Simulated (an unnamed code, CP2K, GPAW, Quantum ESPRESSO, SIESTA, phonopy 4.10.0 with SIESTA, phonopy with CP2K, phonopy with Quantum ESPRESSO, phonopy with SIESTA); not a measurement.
## Na3W (Pm-3m): modes at Γ in several programs: force constants by phonopy, SIESTA PBEsol DZP

phonopy 4.10.0 with SIESTA 5.4.2; DFT PBEsol, numerical atomic orbitals (DZP), PseudoDojo norm-conserving pseudopotentials converted to PSML.

The structure was built from a prototype and need not be the compound's stable phase.

It takes space group Pm-3m (No. 221, cubic). The conventional cell has a = 4.555 Å, b = 4.555 Å, c = 4.555 Å, α = 90.00°, β = 90.00°, γ = 90.00°. Nearest to W lie 12 Na at 3.22 Å. Nearest to Na lie 4 W at 3.22 Å and 8 Na at 3.22 Å. Farther neighbours are not listed.

Worked out from the results:

* highest optical zone-centre mode (no LO-TO term): 224.4 cm⁻¹
* lowest optical zone-centre mode: 123.5 cm⁻¹

No LO-TO term; unit eigenvectors of the mass-weighted matrix. Modes at Γ, with each element's share of the kinetic energy:

```csv
mode,frequency (cm⁻¹),symmetry,W %,Na %
1,0.0,T1u,73,27
2,0.0,T1u,73,27
3,0.0,T1u,73,27
4,123.5,T1u,23,77
5,123.5,T1u,23,77
6,123.5,T1u,23,77
7,174.2,T2u,0,100
8,174.2,T2u,0,100
9,174.2,T2u,0,100
10,224.4,T1u,4,96
11,224.4,T1u,4,96
12,224.4,T1u,4,96
```

Displacements in mode 5 (123.5 cm⁻¹), the largest set to 1:
```
W1   0.01 -0.22  0.00
Na2 -0.05  0.38 -0.01
Na3 -0.02  1.00 -0.01
Na4 -0.02  0.38 -0.02
```

Displacements in mode 12 (224.4 cm⁻¹), the largest set to 1:
```
W1   0.00  0.04 -0.13
Na2  0.00 -0.34  1.00
Na3  0.00  0.34  1.00
Na4  0.00 -0.34 -0.98
```

The highest optical mode goes from 230 cm⁻¹ in the first level to 224 cm⁻¹ in the same cell.

What was run to get this?

The system, level and task follow from the heading and the kind of results. Meshes, cutoffs and thresholds can't be read from the results; these are the ones that the run used.

The input, phonons.py:

```python
import numpy as np
import phonopy

ph = phonopy.load('phonopy_disp.yaml', produce_fc=False, is_nac=False)
f = np.load('forces.npy')
ph.forces = f - f.mean(axis=1, keepdims=True)
ph.produce_force_constants()
ph.symmetrize_force_constants()
ph.run_qpoints([[0, 0, 0]])
print('THz', np.round(ph.qpoints.frequencies[0], 3))
ph.set_irreps([0, 0, 0], degeneracy_tolerance=0.05)
ph.show_irreps()
```

Run with:

```sh
$ python phonons.py
```

Cost of the run (SIESTA, forces on displaced supercells, PBEsol, Na3W, 4 atoms, k-mesh 10×10×10, basis DZP, supercell 1×1×1): 2.9 min of wall time on 4 threads of Arm Neoverse V1, shared host.

[Host names and launcher messages were left out of these logs when they were recorded.]

[Logs are printed without paths, hosts, clocks, repeated set-up lines and the standing remarks that a program may print on its own settings, such as how far it seeks lower states.]

[Hosts, paths, dates, database ids (printed as entryN), source tags and the programs' standing remarks are cut or masked in the printed files.]

[This study's Quantum ESPRESSO runs used version 7.5.]
